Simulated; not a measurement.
Records of electronic-structure calculations.

```
! title: Lattice dynamics of CsSnI3 (model cell, started as cubic perovskite with Sn in the octahedra)
! method: DFT PBEsol, scalar-relativistic, plane waves, PAW; PAW set soft_1
! program: unnamed code
! settings of one run: cutoff 420 eV, 6×6×6 k-mesh, 2×2×2 q-mesh, Gaussian occupations, smearing width 0.01 eV, PAW set soft 1
! cost: 4 runs, 4.9 min in all on 8 threads of Arm Neoverse V2, shared host (the runs of this entry)
! notes: The structure was built from a prototype and need not be the compound’s stable phase. In doubt: the program warns that the response may not be converged on this k-mesh (in some of the runs), which bears on dielectric and field responses. The program’s warnings: eigensolver not converged, field response mesh resolution and vibrations at or below zero. In this run the field response is not settled by the k meshes in reach, so its dielectric tensor, Born charges and longitudinal modes are rough. Spin-orbit coupling is left out, which can matter for the heavy elements here. The PAW files were made for PBE and serve the other functionals too. A phonon run warned that its eigensolver left some bands unconverged in a pass. [rest of the remark cut]
! space group after relaxation (within 0.01 Å): Pm-3m
! volume per atom: 46.2 Å³
! gap on the k-mesh: 0.110 eV
! highest optical mode at the zone centre (no LO-TO term): 66.3 cm⁻¹
! lowest optical zone-centre mode: -8.5 cm⁻¹
! lowest mode on the q mesh (acoustic modes at Γ apart): -20.4 cm⁻¹
! highest frequency on the path or at a solved wavevector: 124 cm⁻¹
! imaginary modes on the 2×2×2 q mesh: yes
CELL_PARAMETERS angstrom
6.13556 0.00000 0.00000
0.00000 6.13556 0.00000
0.00000 0.00000 6.13556
ATOMIC_POSITIONS crystal
Cs 0.00000 0.00000 0.00000
Sn 0.50000 0.50000 0.50000
I 0.50000 0.50000 0.00000
I 0.50000 0.00000 0.50000
I 0.00000 0.50000 0.50000
```

[Logs are printed without paths, hosts, clocks, repeated set-up lines and the standing remarks that a program may print on its own settings, such as how far it seeks lower states.]

[Hosts, paths, dates, database ids (printed as entryN), source tags and the programs' standing remarks are cut or masked in the printed files.]
